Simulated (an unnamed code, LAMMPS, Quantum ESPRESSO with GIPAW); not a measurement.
# Melt-quench, DFT and GIPAW on a model silicate glass, part 3 of 4

LAMMPS, the unnamed code and Quantum ESPRESSO with GIPAW; PBE.

So far. Step 3 (Field gradients): The largest coupling is 6.4 MHz, on O26 (bridging Si-O-Si).

## (5) Shieldings

Level of this step: DFT, PBE, plane-wave PAW (pslibrary 1.0.0 recipes), scalar-relativistic, GIPAW shieldings (Quantum ESPRESSO with GIPAW).

Linear response to a magnetic field of long wavelength gives the induced current, and from it the shielding tensor of every atom at once.

Contents of nmr.in:

```
&inputgipaw
  job = 'nmr'
  prefix = 'x'
  tmp_dir = './tmp/'
  restart_mode = 'from_scratch'
  verbosity = 'low'
  q_gipaw = 0.01
  spline_ps = .true.
  conv_threshold = 1.0d-12
  use_nmr_macroscopic_shape = .false.
  pawproj(1) = .true.
  pawproj(2) = .true.
  pawproj(3) = .true.
/
```

The run is started by

```console
mpirun -np 4 gipaw.x -in nmr.in > nmr.out
```

Log:

```text
[banner, memory and clock lines left out]
[a note of our patched build left out]

     Parallelizing q-star over 1 images

     IMPORTANT: XC functional enforced from input :
     Exchange-correlation= PBE
                           (   1   4   3   4   0   0   0)
     Any further DFT definition will be discarded
     Please, verify this is what you really want

     Check: negative core charge=   -0.000003
[...]
projs nearly linearly dependent: l=0  n1,n2= 1, 2  s=  0.99170024
[...]
alpha_pv=     78.6232 eV

     spline_ps is .false., expect some extrapolation errors

     q-space interpolation up to    60.00 Rydberg

     GIPAW job: nmr
     NMR macroscopic correction: no
[...]
Computing the magnetic susceptibility     isolve=0    ethr=  0.1000E-11
     Starting from scratch
     k-point #    1 of     1      pool #  1

     End of magnetic susceptibility calculation

     f-sum rule (1st term):
          -248.9208          0.0654          0.1930
             0.0671       -248.8568          0.1882
             0.1958          0.1862       -248.9692

     f-sum rule (2nd term):
            -6.3086          0.0213         -0.0017
             0.0211         -6.3432         -0.0227
            -0.0015         -0.0221         -6.3098

     f-sum rule (should be  -255.1764):
          -255.2294          0.0867          0.1913
             0.0882       -255.2001          0.1655
             0.1943          0.1641       -255.2790

[... susceptibilities left out ...]
     Contributions to the NMR chemical shifts: -------------------------------

     Macroscopic shape contribution in ppm:                    0.00
             0.0000          0.0000          0.0000
             0.0000          0.0000          0.0000
             0.0000          0.0000          0.0000

     Core contribution in ppm:

     Atom  1  Si  pos: (  0.159334  0.237865  0.422131)  core sigma:         837.79
     Atom  2  Si  pos: (  0.699532  0.169130  0.887487)  core sigma:         837.79
     Atom  3  Si  pos: (  0.426846  0.744434  0.813087)  core sigma:         837.79
     Atom  4  Si  pos: (  0.775410  0.163275  0.499777)  core sigma:         837.79
     Atom  5  Si  pos: (  0.895851  0.522097  0.913593)  core sigma:         837.79
     Atom  6  Si  pos: (  0.291878  0.903815  0.116398)  core sigma:         837.79
     Atom  7  Si  pos: (  0.695737  0.479143  0.329090)  core sigma:         837.79
     Atom  8  Si  pos: (  0.769884  0.714466  0.620140)  core sigma:         837.79
     Atom  9  Ca  pos: (  0.139014  0.686726  0.482259)  core sigma:        1265.05
     Atom 10  Ca  pos: (  0.491593  0.169768  0.183689)  core sigma:        1265.05
     Atom 11  Ca  pos: (  0.473746  0.995420  0.524765)  core sigma:        1265.05
     Atom 12  Ca  pos: (  0.973020  0.200907  0.115870)  core sigma:        1265.05
     Atom 13  Ca  pos: (  0.301615  0.314095  0.752263)  core sigma:        1265.05
     Atom 14  Ca  pos: (  1.009991  0.959218  0.862016)  core sigma:        1265.05
     Atom 15  Ca  pos: (  0.685425  0.842236  0.137748)  core sigma:        1265.05
     Atom 16  Ca  pos: (  0.265448  0.504759  0.093322)  core sigma:        1265.05
     Atom 17  O   pos: (  0.162734  0.418341  0.513138)  core sigma:         271.07
     Atom 18  O   pos: (  0.870851  0.712770  0.986991)  core sigma:         271.07
     Atom 19  O   pos: (  0.916191  0.851882  0.612196)  core sigma:         271.07
     Atom 20  O   pos: (  0.673048  0.341556  0.485582)  core sigma:         271.07
     Atom 21  O   pos: (  0.971149  0.172615  0.434297)  core sigma:         271.07
[...]
Atom 40  O   pos: (  0.703871  0.671262  0.424992)  core sigma:         271.07

     Bare contribution in ppm:

     Atom  1  Si  pos: (  0.159334  0.237865  0.422131)  bare sigma:         -27.39
[...]
Atom  2  Si  pos: (  0.699532  0.169130  0.887487)  bare sigma:         -27.12
[...]
Atom 16  Ca  pos: (  0.265448  0.504759  0.093322)  Total sigma:        1037.25
[...]
Ca     16    anisotropy:    108.81    eta:    0.8660
[...]
Atom 17  O   pos: (  0.162734  0.418341  0.513138)  Total sigma:          88.10
[...]
O      17    anisotropy:    142.87    eta:    0.1201
[...]
Atom 18  O   pos: (  0.870851  0.712770  0.986991)  Total sigma:          73.09
[...]
O      18    anisotropy:    -96.13    eta:    0.8714
[...]
Atom 19  O   pos: (  0.916191  0.851882  0.612196)  Total sigma:          71.75
[...]
O      19    anisotropy:     68.01    eta:    0.9223
[...]
Atom 20  O   pos: (  0.673048  0.341556  0.485582)  Total sigma:         159.54
[...]
O      20    anisotropy:    -51.13    eta:    0.8227
[...]
Atom 21  O   pos: (  0.971149  0.172615  0.434297)  Total sigma:         179.69
[...]
O      21    anisotropy:     65.93    eta:    0.4598
[...]
Atom 22  O   pos: (  0.084288  0.410228  0.923070)  Total sigma:         101.71
[...]
O      22    anisotropy:     87.91    eta:    0.4374
[...]
Atom 23  O   pos: (  0.500071  0.177947  0.907677)  Total sigma:         108.07
[...]
O      23    anisotropy:     84.66    eta:    0.8391
[...]
Atom 24  O   pos: (  0.199938  0.750436  0.216064)  Total sigma:          75.92
[...]
O      24    anisotropy:    -97.21    eta:    0.7571
[...]
Atom 25  O   pos: (  0.778884  0.113601  0.702370)  Total sigma:         184.38
[...]
O      25    anisotropy:     81.78    eta:    0.3160
[...]
Atom 26  O   pos: (  0.779692  0.348772  0.955456)  Total sigma:         154.08
[...]
O      26    anisotropy:     48.91    eta:    0.9409
[...]
Atom 27  O   pos: (  0.182340  1.047202  1.045672)  Total sigma:         118.99
[...]
O      27    anisotropy:    -57.00    eta:    0.8292
[...]
Atom 28  O   pos: (  0.705025  1.123235  0.409642)  Total sigma:         102.68
[...]
O      28    anisotropy:     75.82    eta:    0.4985
[...]
Atom 29  O   pos: (  0.408450  0.550226  0.849740)  Total sigma:         103.58
[...]
O      29    anisotropy:     65.67    eta:    0.9388
[...]
Atom 30  O   pos: (  0.526157  0.472484  0.217949)  Total sigma:         109.52
[...]
O      30    anisotropy:    -65.04    eta:    0.8862
[...]
Atom 31  O   pos: (  0.280794  0.119815  0.536148)  Total sigma:          79.55
[...]
O      31    anisotropy:    146.84    eta:    0.3171
[...]
Atom 32  O   pos: (  0.867947  0.445267  0.233822)  Total sigma:          85.24
[...]
O      32    anisotropy:    -73.58    eta:    0.8245
[...]
Atom 33  O   pos: (  0.602274  0.798396  0.710863)  Total sigma:         165.88
[...]
O      33    anisotropy:     43.18    eta:    0.5771
[...]
Atom 34  O   pos: (  0.812443  1.116948  1.039674)  Total sigma:          94.31
[...]
O      34    anisotropy:    -84.15    eta:    0.7722
[...]
Atom 35  O   pos: (  0.280177  0.828714  0.697340)  Total sigma:         104.46
[...]
O      35    anisotropy:    -57.21    eta:    0.2107
[...]
Atom 36  O   pos: (  0.444848  0.837231  0.999536)  Total sigma:         163.15
[...]
O      36    anisotropy:     33.78    eta:    0.4037
[...]
Atom 37  O   pos: (  0.219623  0.247789  0.225730)  Total sigma:          77.01
[...]
O      37    anisotropy:     64.46    eta:    0.5184
[...]
Atom 38  O   pos: (  0.840907  0.546318  0.711562)  Total sigma:         156.52
[...]
O      38    anisotropy:     47.03    eta:    0.3556
[...]
Atom 39  O   pos: (  0.435754  0.984455  0.239627)  Total sigma:          85.57
[...]
O      39    anisotropy:    -62.64    eta:    0.3078
[...]
Atom 40  O   pos: (  0.703871  0.671262  0.424992)  Total sigma:         173.38
[...]
O      40    anisotropy:     63.64    eta:    0.1842
[...]
```

This build of gipaw.x prints that it isn't audited and that its numbers are no references by themselves.

The f-sum rule, a check on cutoff and mesh, is missed by at most 0.10 electrons on its diagonal, or 0.003 an atom. Its off-diagonal terms don't vanish on a single k-point.

## (6) NMR parameters atom by atom

To read the numbers as a spectroscopist would, each atom is sorted by its first and second neighbours.

Reference lines, from the same functional and files: 29Si: δ = (307.6 − σ) / 1.246, zero at TMS, fitted to 11 measured sites in Al2Si2O5(OH)4, Al2SiO5, BaSiO3, Li2Si2O5, LiAlSi2O6, Mg3Si4O10(OH)2, Na2Si2O5, SiO2 and SrLi2SiO4 and others, with a scatter of 1.4 ppm (standard error over the points kept). Those crystals were relaxed in atoms and cell by the unnamed code on the PAW set used for this model (soft_1). The σ that goes into the line is σ_iso plus the shape term of a spherical sample, 7.7 ppm here. No line is used for 43Ca: fewer than four measured compounds were at hand. The silicon line rests on four-coordinate oxides alone.

The shieldings hold no macroscopic shape term. Neighbours count within bond cut-offs, each next neighbour once, also across a shared edge; Qn counts bridges to any network cation, and angles are those at anions between two network cations; modifiers count anions within a fixed reach (Li 2.6, Na and Ca 3.0, Sr 3.2, Ba 3.4, K 3.45 Å to O), and bonds to H stay out of an anion's mean; (×n) marks like atoms. Qn is a tetrahedron with n bridging anions; a number in brackets is a coordination number. C_Q is for 17O and 43Ca.

```csv
atom,surroundings,further,mean bond (Å),bridge angle (°),σ_iso (ppm),span (ppm),δ_iso (ppm),C_Q (MHz),η_Q
Si1,Q1,next 1 Si,1.647,147,412.0,50.1,-89.9,-,-
Si2,Q2,next 2 Si,1.648,145,408.2,89.2,-86.9,-,-
Si3,Q2,next 2 Si,1.643,139,410.6,105.7,-88.8,-,-
Si4,Q3,next 3 Si,1.646,138,411.9,64.2,-89.9,-,-
Si5,Q2,next 2 Si,1.668,138,414.2,97.3,-91.7,-,-
Si6,Q1,next 1 Si,1.653,137,403.1,117.9,-82.8,-,-
Si7,Q2,next 2 Si,1.652,126,404.2,137.2,-83.7,-,-
Si8,Q3,next 3 Si,1.646,132,406.5,73.4,-85.5,-,-
Ca9,Ca[4],-,2.247,-,1001,142,-,-4.58,0.55
Ca10,Ca[6],-,2.476,-,1033,62,-,2.63,0.81
Ca11,Ca[5],-,2.323,-,1027,100,-,-4.96,0.18
Ca12,Ca[7],-,2.438,-,1069,89,-,-4.21,0.67
Ca13,Ca[5],-,2.306,-,1033,106,-,-6.13,0.28
Ca14,Ca[6],-,2.480,-,1081,102,-,5.64,0.65
Ca15,Ca[5],-,2.454,-,1111,128,-,4.44,0.55
Ca16,Ca[6],-,2.445,-,1037,140,-,1.77,0.78
O17,non-bridging Si-O,near 2 Ca,1.615,-,88.1,-,-,-3.05,0.20
O18,non-bridging Si-O,near 2 Ca,1.645,-,73.1,-,-,-4.26,0.66
O19,non-bridging Si-O,near 2 Ca,1.605,-,71.8,-,-,-3.05,0.40
O20,bridging Si-O-Si,-,1.661,124,159.5,-,-,-4.89,0.62
O21,bridging Si-O-Si,near 1 Ca,1.674,147,179.7,-,-,-5.89,0.36
O22,non-bridging Si-O,near 3 Ca,1.641,-,101.7,-,-,-3.72,0.17
O23,non-bridging Si-O,near 2 Ca,1.604,-,108.1,-,-,-3.05,0.78
O24,non-bridging Si-O,near 2 Ca,1.636,-,75.9,-,-,-3.00,0.40
O25,bridging Si-O-Si,near 1 Ca,1.668,142,184.4,-,-,-5.49,0.36
O26,bridging Si-O-Si,near 1 Ca,1.682,148,154.1,-,-,-6.38,0.17
O27,non-bridging Si-O,near 2 Ca,1.616,-,119.0,-,-,-3.33,0.47
O28,non-bridging Si-O,near 2 Ca,1.618,-,102.7,-,-,-2.98,0.53
O29,non-bridging Si-O,near 2 Ca,1.586,-,103.6,-,-,-2.82,0.47
O30,non-bridging Si-O,near 2 Ca,1.621,-,109.5,-,-,-3.14,0.79
O31,non-bridging Si-O,near 2 Ca,1.632,-,79.6,-,-,-2.71,0.43
O32,non-bridging Si-O,near 1 Ca,1.596,-,85.2,-,-,-3.04,0.56
O33,bridging Si-O-Si,near 1 Ca,1.671,141,165.9,-,-,-5.37,0.40
O34,non-bridging Si-O,near 4 Ca,1.656,-,94.3,-,-,-2.75,0.27
O35,non-bridging Si-O,near 3 Ca,1.638,-,104.5,-,-,-2.67,0.55
O36,bridging Si-O-Si,near 2 Ca,1.692,137,163.1,-,-,-4.72,0.68
O37,non-bridging Si-O,near 3 Ca,1.644,-,77.0,-,-,-3.30,0.19
O38,bridging Si-O-Si,-,1.658,128,156.5,-,-,-5.71,0.30
O39,non-bridging Si-O,near 3 Ca,1.645,-,85.6,-,-,-2.84,0.10
O40,bridging Si-O-Si,near 1 Ca,1.700,128,173.4,-,-,-4.78,0.81
```

Gathered by surroundings (P_Q = |C_Q| (1 + η²/3)^½):

```csv
nucleus,surroundings,atoms,scale,mean (ppm),range (ppm),mean P_Q (MHz)
29Si,Q1,2,δ_iso,-86.4,-89.9 to -82.8,-
29Si,Q3,2,δ_iso,-87.7,-89.9 to -85.5,-
29Si,Q2,4,δ_iso,-87.8,-91.7 to -83.7,-
17O,non-bridging Si-O,16,σ_iso,92.5,71.8 to 119.0,3.22
17O,bridging Si-O-Si,8,σ_iso,167.1,154.1 to 184.4,5.61
43Ca,Ca[4],1,σ_iso,1001,-,4.81
43Ca,Ca[6],3,σ_iso,1051,1033 to 1081,3.62
43Ca,Ca[5],3,σ_iso,1057,1027 to 1111,5.28
43Ca,Ca[7],1,σ_iso,1069,-,4.51
```

Simulated spectrum: 29Si MAS at 20 kHz, 18.8 T (159.2 MHz), lines broadened by 2 ppm; rigid lattice, with dipolar and J couplings left out.

δ (ppm), intensity and a bar:
```
     60.9       0.00 
     52.4       0.00 
     44.4       0.00 
     35.8       0.00 
     27.8       0.00 
     19.3       0.00 
     11.3       0.00 
      2.7       0.00 
     -5.3       0.00 
    -13.3       0.00 
    -21.8       0.00 
    -29.9       0.00 
    -38.4       0.00 
    -46.4       0.00 
    -54.9       0.00 
    -63.0       0.00 
    -71.0       0.00 
    -79.5       0.02 #
    -83.5       0.69 #####################
    -86.0       0.60 ##################
    -87.5       0.53 ################
    -89.5       1.00 ##############################
    -96.1       0.01 
   -104.1       0.00 
   -112.6       0.00 
   -120.6       0.00 
   -128.7       0.00 
   -137.2       0.00 
   -145.2       0.00 
   -153.7       0.00 
   -161.8       0.00 
   -170.3       0.00 
   -178.3       0.00 
   -186.3       0.00 
   -194.9       0.00 
   -202.9       0.00 
   -211.4       0.00 
   -219.4       0.00 
   -227.5       0.00
```

Well-separated maxima, weaker and overlapping ones left out (ppm: height): -83.5: 0.69, -86.0: 0.60, -89.5: 1.00. Spinning sidebands lie 126 ppm apart.

## (7) Result

One setting is changed on the same model to see how far the values hang on it.

Mean and r.m.s. change of σ_iso (ppm) by element against the run above.

```csv
run,Si mean,Si r.m.s.,O mean,O r.m.s.,Ca mean,Ca r.m.s.
cutoff 45 Ry,+0.0,0.0,-0.2,0.2,-5.4,5.4
```

[end of part 3 of 4]

[Banner, clock, file and message-heading lines were taken out of the pw.x and gipaw.x logs.]

[Logs are printed without paths, hosts, clocks, repeated set-up lines and the standing remarks that a program may print on its own settings, such as how far it seeks lower states.]

[Hosts, paths, dates, database ids (printed as entryN), source tags and the programs' standing remarks are cut or masked in the printed files.]

[Where a shifted k mesh is named, it is that of the shielding runs; field gradients and relaxations by the unnamed code can have run on the unshifted mesh.]

[This study's Quantum ESPRESSO runs used a patched development version (8.0dev).]
